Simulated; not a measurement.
# B on Hf(0001): change of the work function, part 4 of 4

Wanted: Δφ(θ) for B/Hf(0001), starting from the fcc site.

Plane-wave DFT, PBE, built-in PAW.

So far, work function, upper face (eV): step 2 (the clean slab) 4.33; step 3 (37 atoms, coverage 0.111 ML, cell 3x3) 4.61; step 4 (17 atoms, coverage 0.25 ML, cell 2x2) 4.97.

## Step 5: The covered slab, k-mesh 6×6×1, coverage 0.5 ML

System of this step: B/Hf(0001). The cell holds 18 atoms: 16 Hf and 2 B. Its edges and angles: a = 6.400 Å, b = 6.400 Å, c = 27.475 Å, α = 90.0°, β = 90.0°, γ = 60.0°. Vacuum lies along c.

Another coverage, to see how the dipoles act on each other as their distance changes.

input.yaml reads:

```yaml
crystal:
  lattice:
    - [6.4, 0.0, 0.0]
    - [3.2, 5.5425625842, 0.0]
    - [0.0, 0.0, 27.4746097439]
  atoms:
    - { symbol: Hf, position: [0.3333333333, 0.3333333333, 0.3275751715] }
    - { symbol: Hf, position: [0.0, 0.0, 0.4197038687] }
    - { symbol: Hf, position: [0.3333333333, 0.3333333333, 0.5157783203] }
    - { symbol: Hf, position: [0.0, 0.0, 0.6023822176] }
    - { symbol: Hf, position: [0.3333333333, 0.8333333333, 0.3275751715] }
    - { symbol: Hf, position: [0.0, 0.5, 0.4197038687] }
    - { symbol: Hf, position: [0.3333333333, 0.8333333333, 0.5157783203] }
    - { symbol: Hf, position: [0.0, 0.5, 0.6023822176] }
    - { symbol: Hf, position: [0.8333333333, 0.3333333333, 0.3275751715] }
    - { symbol: Hf, position: [0.5, 0.0, 0.4197038687] }
    - { symbol: Hf, position: [0.8333333333, 0.3333333333, 0.5157783203] }
    - { symbol: Hf, position: [0.5, 0.0, 0.6023822176] }
    - { symbol: Hf, position: [0.8333333333, 0.8333333333, 0.3275751715] }
    - { symbol: Hf, position: [0.5, 0.5, 0.4197038687] }
    - { symbol: Hf, position: [0.8333333333, 0.8333333333, 0.5157783203] }
    - { symbol: Hf, position: [0.5, 0.5, 0.6023822176] }
    - { symbol: B, position: [0.1666666667, 0.1666666667, 0.6724248285] }
    - { symbol: B, position: [0.6666666667, 0.1666666667, 0.6724248285] }
kpoints:
  mp_grid: { grid: [6, 6, 1] }
hamiltonian:
  xc: pbe
scf:
  occupations: { method: fermi_dirac, width: 0.1 }
  convergence: { dr2_threshold: 1.0e-08 }
efield:
  axis: 3
  dipole_correction: true
  ramp_position: 0.97
  ramp_width: 0.06
relax:
  f_tol: 0.02
  max_steps: 60
  constraints: [{ sites: [0, 1, 4, 5, 8, 9, 12, 13] }]
output:
  dos: { projected: true, e_range: [-8, 4] }
  write_potential: true
  write_density: true
  volumetric_format: npy
  elf: true
```

Launch:

```
$ dft run input.yaml --threads 4 --pin off --max-ram 16384MiB --backend cpu --events-out ev --progress --plain --runs-dir out
```

Numbers of over 12 decimals in the logs are rounded to 6 here.

Output:

```text
[...]
Crystal: 18 atoms, lattice volume = 974.590 Å³
Basis set: ecut = 420 eV, 19063 PW (Γ), exchange–correlation on 90×90×384 points (8 copies of the dense FFT grid, shifted against one another)
Bands: 254, of which v1, the nominal top of the filled ones, is band 211 counted from 1 (210 counted from 0)
Symmetry: 4 space group operations
[...]
- { symbol: Hf, position: [0.833333, 0.8333333333, 0.327575] }
    - { symbol: Hf, position: [0.5, 0.500000, 0.419704] }
    - { symbol: Hf, position: [0.835128, 0.829744, 0.512569] }
    - { symbol: Hf, position: [0.499541, 0.500918, 0.609491] }
    - { symbol: B, position: [0.183696, 0.132609, 0.652649] }
    - { symbol: B, position: [0.683696, 0.132609, 0.652649] }
[key lines of the parts left out:]
SCF converged after 8 iterations
Free energy (F): -251843.398336 eV
Fermi energy:    4.576844 eV
Dipole field:    D = -0.025843 V/Å  (p = -0.139189 e·Å, saw-weighted, corrected)
Work function:   Φ+ = 5.0733 eV   Φ− = 4.3633 eV
```

The job ended after 17 min (4 threads of Arm Neoverse V1, shared host; peak memory 6.4 GiB; 64 min of CPU time).

The steps of the relaxation:

```
step  energy less that of the first step (eV)  largest force component (eV/Å)
   1                                   0.0000                          2.2410
   2                                  -1.4457                          1.3600
   3                                  -1.7962                          0.4060
   4                                  -1.8925                          0.1424
   5                                  -1.9149                          0.0793
   6                                  -1.9182                          0.0300
   7                                  -1.9184                          0.0042
```

The run keeps the 4 symmetry operations that it works with, so distortions that break them were not tested.

The atoms that moved most (Å):

```
atom     dx      dy      dz  length
 B18  0.000  -0.189  -0.543   0.575
 B17  0.000  -0.189  -0.543   0.575
 Hf8  0.000   0.005   0.195   0.195
Hf16  0.000   0.005   0.195   0.195
Hf15  0.000  -0.020  -0.088   0.090
 Hf7  0.000  -0.020  -0.088   0.090
 Hf3  0.000   0.062   0.012   0.063
Hf11  0.000   0.062   0.012   0.063
```

Final coordinates:

```xyz
18
Lattice="6.4000 0.0000 0.0000 3.2000 5.5426 0.0000 0.0000 0.0000 27.4746" Properties=species:S:1:pos:R:3
Hf    3.2000    1.8475    9.0000
Hf    0.0000    0.0000   11.5312
Hf    3.2000    1.9094   14.1826
Hf    0.0000   -0.0506   16.5615
Hf    4.8000    4.6188    9.0000
Hf    1.6000    2.7713   11.5312
Hf    4.8000    4.5989   14.0826
Hf    1.6000    2.7764   16.7455
Hf    6.4000    1.8475    9.0000
Hf    3.2000    0.0000   11.5312
Hf    6.4000    1.9094   14.1826
Hf    3.2000   -0.0506   16.5615
Hf    8.0000    4.6188    9.0000
Hf    4.8000    2.7713   11.5312
Hf    8.0000    4.5989   14.0826
Hf    4.8000    2.7764   16.7455
B     1.6000    0.7350   17.9313
B     4.8000    0.7350   17.9313
```

The density of states has structure finer than the step of the table below, so its rows give means over 0.5 eV, whole bins alone (the curve runs from -8 to 1.98 eV). Peaks (eV: height): -1.35: 40.3, -1.11: 35.2, -0.72: 42.2, 0.24: 32.7, 0.78: 31.7, 1.17: 30.9, 1.35: 34.3.

The density of states by energy, zero at the Fermi level; means over each step:

```
energy (eV)  density of states (states/eV a cell)
       -7.5                                 0.536
       -7.0                                  1.81
       -6.5                                  2.30
       -6.0                                  3.03
       -5.5                                  3.88
       -5.0                                  2.59
       -4.5                                  3.26
       -4.0                                  4.90
       -3.5                                  7.60
       -3.0                                  11.1
       -2.5                                  14.2
       -2.0                                  12.5
       -1.5                                  17.4
       -1.0                                  23.6
       -0.5                                  19.7
        0.0                                  24.1
        0.5                                  24.8
        1.0                                  24.4
        1.5                                  18.3
```

The relaxation took 7 steps and lowered the energy by 1.9 eV; the largest force on the free atoms ends at 0.0042 eV/Å.

The covered face has 5.07 eV, +0.74 eV against the clean one; the bare back face has moved by -0.02 eV, a measure of how thin the slab is.

## Step 6: Adsorbate added, k-mesh 12×12×1, coverage 1 ML

System of this step: B/Hf(0001). The cell holds 5 atoms: 4 Hf and 1 B. Its edges and angles: a = 3.200 Å, b = 3.200 Å, c = 27.475 Å, α = 90.0°, β = 90.0°, γ = 60.0°. Vacuum lies along c.

Another coverage, to see how the dipoles act on each other as their distance changes.

input.yaml, the sections that differ from step 5:

```yaml
crystal:
  lattice:
    - [3.2, 0.0, 0.0]
    - [1.6, 2.7712812921, 0.0]
    - [0.0, 0.0, 27.4746097439]
  atoms:
    - { symbol: Hf, position: [0.6666666667, 0.6666666667, 0.3275751715] }
    - { symbol: Hf, position: [0.0, 0.0, 0.4197038687] }
    - { symbol: Hf, position: [0.6666666667, 0.6666666667, 0.5157783203] }
    - { symbol: Hf, position: [0.0, 0.0, 0.6023822176] }
    - { symbol: B, position: [0.3333333333, 0.3333333333, 0.6724248285] }
kpoints:
  mp_grid: { grid: [12, 12, 1] }
relax:
  f_tol: 0.02
  max_steps: 60
  constraints: [{ sites: [0, 1] }]
output:
  write_potential: true
  write_density: true
  volumetric_format: npy
# hamiltonian, scf, efield: as in step 5
```

Output:

```text
[...]
Crystal: 5 atoms, lattice volume = 243.648 Å³
Basis set: ecut = 420 eV, 4807 PW (Γ), exchange–correlation on 48×48×384 points (8 copies of the dense FFT grid, shifted against one another)
Bands: 65, of which v1, the nominal top of the filled ones, is band 54 counted from 1 (53 counted from 0)
Symmetry: 6 space group operations
[...]
F+E_penalty+E_count = -63037.67337499 eV   max|allowed force component| = 1.439e-2 eV/Å
  atoms:
    - { symbol: Hf, position: [0.666667, 0.666667, 0.327575] }
    - { symbol: Hf, position: [-1.8503717077624465e-17, -1.850371707762447e-17, 0.419704] }
    - { symbol: Hf, position: [0.666667, 0.666667, 0.512825] }
[...]
- { symbol: B, position: [0.333333, 0.333333, 0.663177] }
[key lines of the parts left out:]
SCF converged after 8 iterations
Free energy (F): -63037.673375 eV
Fermi energy:    4.610550 eV
Dipole field:    D = -0.045216 V/Å  (p = -0.060883 e·Å, saw-weighted, corrected)
Work function:   Φ+ = 5.5877 eV   Φ− = 4.3454 eV
```

It took 32 s on 4 threads; peak memory 0.77 GiB; 2.1 min of CPU time.

Relaxation path:

```
step  energy less that of the first step (eV)  largest force component (eV/Å)
   1                                   0.0000                          2.3236
   2                                  -0.4854                          0.4292
   3                                  -0.5011                          0.1342
   4                                  -0.5028                          0.0144
```

Forces are held to the 6 operations that the run works with; a distortion that breaks them can't arise in this run.

The atoms that moved most (Å):

```
atom     dx     dy      dz  length
  B5  0.000  0.000  -0.254   0.254
 Hf4  0.000  0.000   0.166   0.166
 Hf3  0.000  0.000  -0.081   0.081
```

Final coordinates:

```xyz
5
Lattice="3.2000 0.0000 0.0000 1.6000 2.7713 0.0000 0.0000 0.0000 27.4746" Properties=species:S:1:pos:R:3
Hf    3.2000    1.8475    9.0000
Hf    0.0000    0.0000   11.5312
Hf    3.2000    1.8475   14.0897
Hf    0.0000    0.0000   16.7159
B     1.6000    0.9238   18.2205
```

Running mean over 2.5312 Å of the planar mean; the ramp of the sawtooth is left out. The electron's electrostatic potential energy less the Fermi level by z:

```
z (Å)  electron's electrostatic potential energy less the Fermi level (eV)
    4                                                                 4.34
    5                                                                 4.32
    6                                                                 4.09
    7                                                                 2.29
    8                                                                -4.06
    9                                                                -7.41
   10                                                                -7.28
   11                                                                -7.24
   12                                                                -7.23
   13                                                                -7.13
   14                                                                -7.21
   15                                                                -6.73
   16                                                                -6.76
   17                                                                -8.40
   18                                                                -4.95
   19                                                                0.743
   20                                                                 4.80
   21                                                                 5.54
   22                                                                 5.59
   23                                                                 5.59
   24                                                                 5.59
```

The relaxation took 4 steps and lowered the energy by 0.50 eV; the largest force on the free atoms ends at 0.014 eV/Å.

The covered face has 5.59 eV, +1.26 eV against the clean one; the bare back face has moved by -0.04 eV, a measure of how thin the slab is.

## Step 7: Work function against coverage

This step: plane-wave DFT, PBE, built-in PAW; work function against coverage.

The runs are now put side by side.

This step gave:

```
work function of the clean face     : 4.332 eV
largest change of the work function : 1.255 eV
```

Table of work function of the covered face by coverage:

```
coverage (adsorbates/nm²)  work function of the covered face (eV)
                     0.00                                    4.33
                     1.25                                    4.61
                     2.82                                    4.97
                     5.64                                    5.07
                    11.28                                    5.59
```

The dipole per adsorbate comes from the change of the cell's dipole. Coverage, by row:

```
coverage (1/nm²)  coverage (ML)  work function (eV)  change (eV)  dipole per adsorbate, positive end outwards (debye)  mean height of the added atoms over the highest substrate atom (Å)
           1.253         0.1111               4.606       0.2741                                               -0.589                                                               1.196
           2.819           0.25               4.966       0.6336                                               -0.605                                                               1.159
           5.638            0.5               5.073       0.7411                                               -0.357                                                               1.186
           11.28              1               5.588        1.255                                               -0.304                                                               1.505
```

## Step 8: Outcome

```
work function of the clean face                        : 4.33 eV
work function at 0.11 ML                               : 4.61 eV
work function at 0.25 ML                               : 4.97 eV
work function at 0.5 ML                                : 5.07 eV
work function at 1 ML                                  : 5.59 eV
dipole per adsorbate at 0.11 ML, positive end outwards : -0.59 D
```

**Reading.** B raises the work function of Hf(0001) at the lowest coverage, by 0.27 eV: the adsorbate layer has its negative end outwards. The dipole per adsorbate falls from 0.59 to 0.30 D as the layer fills. Neighbouring dipoles depolarise each other, and heights and bonding change with coverage too. The slab has 4 layers, at the tabulated experimental lattice constant, one starting site was run, and quantum-size effects of a slab this thin can reach one or two tenths of an eV.

[Logs are printed without paths, hosts, clocks, repeated set-up lines and the standing remarks that a program may print on its own settings, such as how far it seeks lower states.]

[Hosts, paths, dates, database ids (printed as entryN), source tags and the programs' standing remarks are cut or masked in the printed files.]

[Maps of the electrostatic potential energy from the program leave out the sawtooth potential of an applied field or a dipole correction, so their vacuum need not be flat; planar profiles and work functions include it.]

[The density of states shown here was stored with 400 of the rows of the run's finer table, so its peaks can read low, often by over a quarter, or be missed, and its means over a window can be off by a tenth or more.]
